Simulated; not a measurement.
# C on Ca(110): change of the work function

How does C on the longbridge site change the work function of Ca(110) as the layer fills?

Method: plane-wave DFT, PBE, built-in PAW, in the first sound run; inputs show where later runs differ.

Report form: the programs' logs are mostly left out.

In doubt: Bader basins on short bonds can need a finer grid (steps 3, 4), which would bear on Bader charges.

## Step 1: The starting structure

The cell holds 5 atoms: 5 Ca. Cell: a = 5.580 Å, b = 3.946 Å, c = 25.891 Å, α = 90.0°, β = 90.0°, γ = 90.0°. Vacuum lies along c.

## Step 2: The clean slab

The bare slab comes first, as the zero from which every change is counted. The two lowest layers are held at bulk places and the upper ones relax. The dipole correction removes the false field that a one-sided slab makes across the periodic vacuum, so each face gets a flat vacuum level of its own.

input.yaml

```yaml
crystal:
  lattice:
    - [5.58, 0.0, 0.0]
    - [0.0, 3.945655839, 0.0]
    - [0.0, 0.0, 25.891311678]
  atoms:
    - { symbol: Ca, position: [0.0, 0.0, 0.3476069545] }
    - { symbol: Ca, position: [0.5, 0.5, 0.4238034772] }
    - { symbol: Ca, position: [0.0, 0.0, 0.5] }
    - { symbol: Ca, position: [0.5, 0.5, 0.5761965228] }
    - { symbol: Ca, position: [0.0, 0.0, 0.6523930455] }
kpoints:
  mp_grid: { grid: [6, 8, 1] }
hamiltonian:
  xc: pbe
scf:
  occupations: { method: fermi_dirac, width: 0.1 }
  convergence: { dr2_threshold: 1.0e-08 }
efield:
  axis: 3
  dipole_correction: true
  ramp_position: 0.97
  ramp_width: 0.06
relax:
  f_tol: 0.02
  max_steps: 60
  constraints: [{ sites: [0, 1] }]
output:
  write_potential: true
  write_density: true
  volumetric_format: npy
```

On the command line:

```
$ dft run input.yaml --threads 4 --pin off --max-ram 12288MiB --backend cpu --events-out ev --progress --plain --runs-dir out
```

It took 26 s on 4 threads of Arm Neoverse V2, shared host; peak memory 0.92 GiB.

Step by step:

| step | energy less that of the first step (eV) | largest force component (eV/Å) |
| --- | --- | --- |
| 1 | 0.0000 | 0.1173 |
| 2 | -0.0092 | 0.0719 |
| 3 | -0.0133 | 0.0079 |

The run keeps the 4 symmetry operations that it works with, so distortions that break them were not tested.

The atoms that moved most (Å):

```
atom     dx     dy      dz  length
 Ca5  0.000  0.000  -0.219   0.219
 Ca4  0.000  0.000  -0.119   0.119
 Ca3  0.000  0.000  -0.082   0.082
```

This step gave:

- energy at zero smearing: -9082.8284 eV
- work function, upper face: 2.831 eV
- dipole along the normal: -8.12e-4 e·Å

Running mean over 1.973 Å of the planar mean; the ramp of the sawtooth is left out. Electron's electrostatic potential energy less the Fermi level against z:

```csv
z (Å),electron's electrostatic potential energy less the Fermi level (eV)
3.5,2.82
4.0,2.82
4.5,2.82
5.0,2.80
5.5,2.77
6.0,2.70
6.5,2.53
7.0,2.15
7.5,1.28
8.0,-0.381
8.5,-2.02
9.0,-2.78
9.5,-2.96
10.0,-2.93
10.5,-2.86
11.0,-2.86
11.5,-2.99
12.0,-3.08
12.5,-2.98
13.0,-2.89
13.5,-2.90
14.0,-2.90
14.5,-2.87
15.0,-2.98
15.5,-3.23
16.0,-3.29
16.5,-3.03
17.0,-2.42
17.5,-1.01
18.0,0.795
18.5,1.95
19.0,2.45
19.5,2.67
20.0,2.76
20.5,2.80
21.0,2.82
21.5,2.83
22.0,2.83
22.5,2.83
```

The relaxation took 3 steps and lowered the energy by 0.013 eV; the largest force on the free atoms ends at 0.0079 eV/Å.

The work function of the upper face is 2.83 eV.

## Step 3: The covered slab, k-mesh 2×3×1, coverage 0.111 ML

System of this step: Ca45C (C/Ca(110)). The cell holds 46 atoms: 45 Ca and 1 C. Cell: a = 16.740 Å, b = 11.837 Å, c = 26.173 Å, α = 90.0°, β = 90.0°, γ = 90.0°. Vacuum lies along c.

The clean slab as it ended is repeated in the plane and the adsorbate is set on one face; the cell's size fixes the coverage, and the k-mesh shrinks with it to keep the sampling density about even. Adsorbate and upper layers relax, since the dipole depends on the height.

input.yaml

```yaml
crystal:
  lattice:
    - [16.74, 0.0, 0.0]
    - [0.0, 11.836967517, 0.0]
    - [0.0, 0.0, 26.1727890428]
  atoms:
    - { symbol: Ca, position: [0.0, 0.0, 0.3438685875] }
    - { symbol: Ca, position: [0.1666666667, 0.1666666667, 0.4192456486] }
    - { symbol: Ca, position: [0.0, 0.0, 0.4915051857] }
    - { symbol: Ca, position: [0.1666666667, 0.1666666667, 0.5654441803] }
    - { symbol: Ca, position: [0.0, 0.0, 0.637027602] }
    - { symbol: Ca, position: [0.0, 0.3333333333, 0.3438685875] }
    - { symbol: Ca, position: [0.1666666667, 0.5, 0.4192456486] }
    - { symbol: Ca, position: [0.0, 0.3333333333, 0.4915051857] }
[... 34 atom lines left out ...]
    - { symbol: Ca, position: [0.6666666667, 0.6666666667, 0.4915051857] }
    - { symbol: Ca, position: [0.8333333333, 0.8333333333, 0.5654441803] }
    - { symbol: Ca, position: [0.6666666667, 0.6666666667, 0.637027602] }
    - { symbol: C, position: [0.1666666667, 0.0, 0.6561314125] }
kpoints:
  mp_grid: { grid: [2, 3, 1] }
hamiltonian:
  xc: pbe
scf:
  occupations: { method: fermi_dirac, width: 0.1 }
  convergence: { dr2_threshold: 1.0e-08 }
efield:
  axis: 3
  dipole_correction: true
  ramp_position: 0.97
  ramp_width: 0.06
relax:
  f_tol: 0.02
  max_steps: 60
  constraints:
    - { sites: [0, 1, 5, 6, 10, 11, 15, 16, 20, 21, 25, 26, 30, 31, 35, 36, 40, 41] }
output:
  bader: true
  write_potential: true
  write_density: true
  volumetric_format: npy
```

Elapsed: 35 min, on 4 threads; peak memory 8.3 GiB; 2.3 h of CPU time.

Step by step:

```
step  energy less that of the first step (eV)  largest force component (eV/Å)
   1                                   0.0000                          1.9147
   2                                  -0.7596                          1.8760
   3                                  -1.4773                          1.5921
   4                                  -1.9442                          0.8368
   5                                  -2.1855                          0.4540
   6                                  -2.2958                          0.3656
   7                                  -2.3185                          0.1470
   8                                  -2.3384                          0.0316
   9                                  -2.3439                          0.0191
  10                                  -2.3445                          0.0036
```

The run keeps the 4 symmetry operations that it works with, so distortions that break them were not tested.

The atoms that moved most (Å):

```csv
atom,dx,dy,dz,length
C46,0.000,0.000,-1.328,1.328
Ca5,0.668,0.000,0.068,0.672
Ca20,-0.668,0.000,0.068,0.672
Ca3,0.057,0.000,0.061,0.083
Ca18,-0.057,0.000,0.061,0.083
Ca4,0.000,0.075,-0.029,0.081
Ca14,0.000,-0.075,-0.029,0.081
Ca25,0.055,0.051,0.020,0.077
```

This step gave:

```yaml
energy_at_zero_smearing: -81995.1689 eV
work_function_upper_face: 2.754 eV
work_function_lower_face: 2.814 eV
dipole_along_the_normal: 0.06616 e·Å
step_between_the_vacuum_levels: -0.06041 eV
```

Running mean over 1.973 Å of the planar mean; the ramp of the sawtooth is left out. Table of electron's electrostatic potential energy less the Fermi level by z:

```csv
z (Å),electron's electrostatic potential energy less the Fermi level (eV)
3.5,2.81
4.0,2.81
4.5,2.81
5.0,2.79
5.5,2.77
6.0,2.69
6.5,2.52
7.0,2.15
7.5,1.27
8.0,-0.385
8.5,-2.02
9.0,-2.79
9.5,-2.97
10.0,-2.93
10.5,-2.86
11.0,-2.86
11.5,-2.96
12.0,-3.04
12.5,-2.96
13.0,-2.90
13.5,-2.90
14.0,-2.88
14.5,-2.84
15.0,-2.97
15.5,-3.23
16.0,-3.30
16.5,-3.05
17.0,-2.44
17.5,-1.07
18.0,0.700
18.5,1.86
19.0,2.36
19.5,2.59
20.0,2.68
20.5,2.73
21.0,2.74
21.5,2.75
22.0,2.75
22.5,2.75
23.0,2.75
```

The relaxation took 10 steps and lowered the energy by 2.3 eV; the largest force on the free atoms ends at 0.0036 eV/Å.

The covered face has 2.75 eV, -0.08 eV against the clean one; the bare back face has moved by -0.01 eV, a measure of how thin the slab is. The added atoms end 0.9 Å under the highest substrate atom on average, so this is no overlayer any more.

## Step 4: Adsorbate added, k-mesh 3×4×1, coverage 0.25 ML

System of this step: Ca20C (C/Ca(110)). The cell holds 21 atoms: 20 Ca and 1 C. Its edges and angles: a = 11.160 Å, b = 7.891 Å, c = 26.173 Å, α = 90.0°, β = 90.0°, γ = 90.0°. Vacuum lies along c.

Another coverage, to see how the dipoles act on each other as their distance changes.

input.yaml

```yaml
crystal:
  lattice:
    - [11.16, 0.0, 0.0]
    - [0.0, 7.891311678, 0.0]
    - [0.0, 0.0, 26.1727890428]
  atoms:
    - { symbol: Ca, position: [0.0, 0.0, 0.3438685875] }
    - { symbol: Ca, position: [0.25, 0.25, 0.4192456486] }
    - { symbol: Ca, position: [0.0, 0.0, 0.4915051857] }
    - { symbol: Ca, position: [0.25, 0.25, 0.5654441803] }
    - { symbol: Ca, position: [0.0, 0.0, 0.637027602] }
    - { symbol: Ca, position: [0.0, 0.5, 0.3438685875] }
    - { symbol: Ca, position: [0.25, 0.75, 0.4192456486] }
    - { symbol: Ca, position: [0.0, 0.5, 0.4915051857] }
    - { symbol: Ca, position: [0.25, 0.75, 0.5654441803] }
    - { symbol: Ca, position: [0.0, 0.5, 0.637027602] }
    - { symbol: Ca, position: [0.5, 0.0, 0.3438685875] }
    - { symbol: Ca, position: [0.75, 0.25, 0.4192456486] }
    - { symbol: Ca, position: [0.5, 0.0, 0.4915051857] }
    - { symbol: Ca, position: [0.75, 0.25, 0.5654441803] }
    - { symbol: Ca, position: [0.5, 0.0, 0.637027602] }
    - { symbol: Ca, position: [0.5, 0.5, 0.3438685875] }
    - { symbol: Ca, position: [0.75, 0.75, 0.4192456486] }
    - { symbol: Ca, position: [0.5, 0.5, 0.4915051857] }
    - { symbol: Ca, position: [0.75, 0.75, 0.5654441803] }
    - { symbol: Ca, position: [0.5, 0.5, 0.637027602] }
    - { symbol: C, position: [0.25, 0.0, 0.6561314125] }
kpoints:
  mp_grid: { grid: [3, 4, 1] }
hamiltonian:
  xc: pbe
scf:
  occupations: { method: fermi_dirac, width: 0.1 }
  convergence: { dr2_threshold: 1.0e-08 }
efield:
  axis: 3
  dipole_correction: true
  ramp_position: 0.97
  ramp_width: 0.06
relax:
  f_tol: 0.02
  max_steps: 60
  constraints: [{ sites: [0, 1, 5, 6, 10, 11, 15, 16] }]
output:
  bader: true
  dos: { projected: true, e_range: [-8, 4] }
  write_potential: true
  write_density: true
  volumetric_format: npy
  elf: true
```

Run time: 7.3 min. Hardware: 4 threads; peak memory 5.6 GiB; 29 min of CPU time.

The steps of the relaxation:

| step | energy less that of the first step (eV) | largest force component (eV/Å) |
| --- | --- | --- |
| 1 | 0.0000 | 1.9166 |
| 2 | -0.7673 | 1.8763 |
| 3 | -1.4926 | 1.5873 |
| 4 | -1.9611 | 0.8329 |
| 5 | -2.2177 | 0.3756 |
| 6 | -2.3043 | 0.2904 |
| 7 | -2.3538 | 0.1172 |
| 8 | -2.3616 | 0.0176 |
| 9 | -2.3622 | 0.0171 |

Forces are held to the 4 operations that the run works with; a distortion that breaks them can't arise in this run.

The atoms that moved most (Å):

```csv
atom,dx,dy,dz,length
C21,0.000,0.000,-1.309,1.309
Ca15,-0.669,0.000,0.081,0.674
Ca5,0.669,0.000,0.081,0.674
Ca20,0.165,0.000,0.016,0.165
Ca10,-0.165,0.000,0.016,0.165
Ca13,-0.035,0.000,0.075,0.083
Ca3,0.035,0.000,0.075,0.083
Ca19,0.000,0.055,0.055,0.078
```

Final coordinates:

```xyz
21
Lattice="11.1600 0.0000 0.0000 0.0000 7.8913 0.0000 0.0000 0.0000 26.1728" Properties=species:S:1:pos:R:3
Ca    0.0000    0.0000    9.0000
Ca    2.7900    1.9728   10.9728
Ca    0.0347    0.0000   12.9395
Ca    2.7900    2.0337   14.7755
Ca    0.6692    0.0000   16.7538
Ca    0.0000    3.9457    9.0000
Ca    2.7900    5.9185   10.9728
Ca   -0.0747    3.9457   12.8437
Ca    2.7900    5.8576   14.7755
Ca   -0.1646    3.9457   16.6888
Ca    5.5800    0.0000    9.0000
Ca    8.3700    1.9728   10.9728
Ca    5.5453    0.0000   12.9395
Ca    8.3700    1.9182   14.8543
Ca    4.9108    0.0000   16.7538
Ca    5.5800    3.9457    9.0000
Ca    8.3700    5.9185   10.9728
Ca    5.6547    3.9457   12.8437
Ca    8.3700    5.9731   14.8543
Ca    5.7446    3.9457   16.6888
C     2.7900    0.0000   15.8640
```

Numbers from this step:

```
energy at zero smearing        : -36581.1069 eV
work function, upper face      : 2.654 eV
work function, lower face      : 2.805 eV
dipole along the normal        : 0.07321 e·Å
step between the vacuum levels : -0.1504 eV
```

The density of states has structure finer than the step of the table below, so its rows give means over 0.25 eV, whole bins alone (the curve runs from -8 to 0.69 eV). Peaks (eV: height): -1.380: 42.6, -1.020: 50.4, -0.330: 61.3, 0.030: 43.9, 0.180: 46.5, 0.420: 45.9, 0.630: 68.1.

Table of density of states by energy, zero at the Fermi level; means over each step:

```
energy (eV)  density of states (states/eV a cell)
      -4.00                                     0
      -3.75                                0.0184
      -3.50                                  3.79
      -3.25                                  2.84
      -3.00                                  4.85
      -2.75                                  4.49
      -2.50                                  7.81
      -2.25                                  9.36
      -2.00                                  8.22
      -1.75                                  11.7
      -1.50                                  16.1
      -1.25                                  18.3
      -1.00                                  17.1
      -0.75                                  13.9
      -0.50                                  18.3
      -0.25                                  19.3
       0.00                                  26.5
       0.25                                  27.6
       0.50                                  41.1
```

Projected DOS per atom over height of the atomic layer and energy from the Fermi level. Layers: Ca4 Ca4 Ca4 Ca4 C Ca4 from below.

Values in states/eV, 22 rows by 6 columns, each cell a mean:
```
0.13 0.09 0.10 0.19 0.37 0.27
0.24 0.16 0.16 0.30 0.66 0.40
0.55 0.51 0.43 0.46 1.32 0.43
0.52 0.56 0.53 0.38 1.86 0.40
0.73 0.58 0.71 0.46 3.01 0.52
0.53 0.44 0.41 0.50 2.92 0.55
0.51 0.37 0.37 0.33 1.14 0.47
0.39 0.48 0.39 0.42 0.38 0.34
0.28 0.27 0.26 0.27 0.11 0.22
0.14 0.28 0.33 0.19 0.06 0.08
0.11 0.24 0.27 0.14 0.04 0.04
0.00 0.00 0.00 0.00 0.00 0.00
0.00 0.00 0.00 0.00 0.00 0.00
0.00 0.00 0.00 0.00 0.00 0.00
0.00 0.00 0.00 0.00 0.00 0.00
0.00 0.00 0.00 0.00 0.00 0.00
0.00 0.00 0.00 0.00 0.00 0.00
0.00 0.00 0.00 0.00 0.00 0.00
0.00 0.00 0.00 0.00 0.00 0.00
0.00 0.00 0.00 0.00 0.00 0.00
0.00 0.00 0.00 0.00 0.00 0.00
0.00 0.00 0.00 0.00 0.00 0.00
```
Columns: height of the atomic layer (Å) from 9 to 16.7 (not evenly spaced); rows upwards: energy from the Fermi level (eV) from -7.96 to 0.645.

Valence density in the ca plane at fractional y = 0.000, with atoms of Ca and C within 0.2 Å of it. It is the smooth field of the valence electrons, not physical close to the nuclei.

Ten steps, logarithmic in the rise over the least value, from '0' (0.0 e/Å³) to '9' (6.4 e/Å³), each cell a mean:
```
01379985211114799742111123432100000000000000
00146653111112456421111111110000000000000000
00012211111111122111111100000000000000000000
00000111111111111111111100000000000000000000
00000011111111111111111100000000000000000000
00000011111111111111111100000000000000000000
00000011111111111111111100000000000000000000
00000111111111111111111100000000000000000000
00001111111111111111111100000000000000000000
00123331111111233211111110000000000000000000
00257864211113577631111111211000000000000000
01479986211114899852111135653100000000000000
01379985211114799852111268996310000000000000
00146653111112466521111369997310000000000000
00012211111111122111112257875200000000000000
00000111111111111111123444432100000000000000
00000011111111111111234665321000000000000000
00000011111111111111246676421000000000000000
00000011111111111111235666421000000000000000
00000111111111111111224554321000000000000000
00001111111111111111122345553100000000000000
00123331111111244311111258986300000000000000
00257864211113688641111369997310000000000000
01479986211114899852111257885200000000000000
```
Columns run along c (16.0 Å, from fractional 0.28 to 0.89 of the cell), rows up along a (11.2 Å). Atoms in or near the plane, at fractional coordinates: Ca at (0.34, 0.00), Ca at (0.49, 0.00), Ca at (0.64, 0.06), Ca at (0.34, 0.50), Ca at (0.49, 0.50), Ca at (0.64, 0.44), C at (0.61, 0.25).

ELF in the ca plane at fractional y = 0.000, with atoms of Ca and C within 0.2 Å of it. It is the smooth field of the valence electrons, not physical close to the nuclei.

Ten even steps from '0' (0.00) to '9' (0.85), each cell a mean:
```
00499996124204999951143113542001111000000000
10147862135411477511366420000012210000000000
21001111466641111114677754222222110000000000
33333346776665444466667766543221100000000000
23456777765566677776655665432211000000000000
23456777654556777776544555432110000000000000
23456777765566777776544555432110000000000000
34455677766666666676666666543211000000000000
32211124676654222245677765433221100000000000
20013321256521123112567642111122110000000000
10279984125312799730255211110001211000000000
00599997114205999961132026875100111000000000
00499996124204999961120179999400011000000000
10147862136411588620221289999400010000000000
21001111467641111002453147997200000000000000
33333346777765422234678753221000000000000000
34556777766677764334689988643221100000000000
23456777655567765334688327976532100000000000
23566777665667765334689658875432100000000000
34455677766677653334689986421111000000000000
33211124677764211124677433552000000000000000
20013321256521234201342169998300000000000000
10279984125312799840120289999500010000000000
00599997114205999961121169998300111000000000
```
Columns run along c (16.0 Å, from fractional 0.28 to 0.89 of the cell), rows up along a (11.2 Å). Atoms in or near the plane, at fractional coordinates: Ca at (0.34, 0.00), Ca at (0.49, 0.00), Ca at (0.64, 0.06), Ca at (0.34, 0.50), Ca at (0.49, 0.50), Ca at (0.64, 0.44), C at (0.61, 0.25).

Electrostatic potential energy in the ca plane at fractional y = 0.000, with atoms of Ca and C within 0.2 Å of it. With pseudopotentials it is smooth inside the atoms' cores, unlike the true potential.

Ten even steps from '0' (-52 eV) to '9' (3 eV), each cell a mean:
```
98730016899987300268999987778899999999999999
99875468999998755689999999999999999999999999
99988889999999988999999999999999999999999999
99999999999999999999999999999999999999999999
99999999999999999999999999999999999999999999
99999999999999999999999999999999999999999999
99999999999999999999999999999999999999999999
99999999999999999999999999999999999999999999
99999999999999999999999999999999999999999999
99887788999999877899999999999999999999999999
98752247899998532578999998889999999999999999
98720005899986200168999986557899999999999999
98730016899987200268999851004789999999999999
99875468999998644689999840003789999999999999
99988889999999888899999973236899999999999999
99999999999999999999999988888999999999999999
99999999999999999999998657999999999999999999
99999999999999999999995003899999999999999999
99999999999999999999997215999999999999999999
99999999999999999999999888999999999999999999
99999999999999999999999987668899999999999999
99887788999999877889999851015789999999999999
98752247899997522478999840003789999999999999
98720005899986200168999863126889999999999999
```
Columns run along c (16.0 Å, from fractional 0.28 to 0.89 of the cell; values clipped at the 3rd and 97th percentile), rows up along a (11.2 Å). Atoms in or near the plane, at fractional coordinates: Ca at (0.34, 0.00), Ca at (0.49, 0.00), Ca at (0.64, 0.06), Ca at (0.34, 0.50), Ca at (0.49, 0.50), Ca at (0.64, 0.44), C at (0.61, 0.25).

The relaxation took 9 steps and lowered the energy by 2.4 eV; the largest force on the free atoms ends at 0.017 eV/Å.

By hand: a sheet of dipoles makes a step −p/(ε₀A) in the electron's potential. With e/ε₀ = 180.95 V·Å, p = 0.07321 e·Å and A = 88.07 Å², that is −180.95 × (0.07321) / 88.07 = -0.150 eV, and the two vacuum levels of the run differ by -0.150 eV.

The covered face has 2.65 eV, -0.18 eV against the clean one; the bare back face has moved by -0.02 eV, a measure of how thin the slab is. The added atoms end 0.9 Å under the highest substrate atom on average, so this is no overlayer any more.

(Part 1 of 2 ends here.)

[Logs are printed without paths, hosts, clocks, repeated set-up lines and the standing remarks that a program may print on its own settings, such as how far it seeks lower states.]

[Hosts, paths, dates, database ids (printed as entryN), source tags and the programs' standing remarks are cut or masked in the printed files.]

[Maps of the electrostatic potential energy from the program leave out the sawtooth potential of an applied field or a dipole correction, so their vacuum need not be flat; planar profiles and work functions include it.]

[The density of states shown here was stored with 400 of the rows of the run's finer table, so its peaks can read low, often by over a quarter, or be missed, and its means over a window can be off by a tenth or more.]
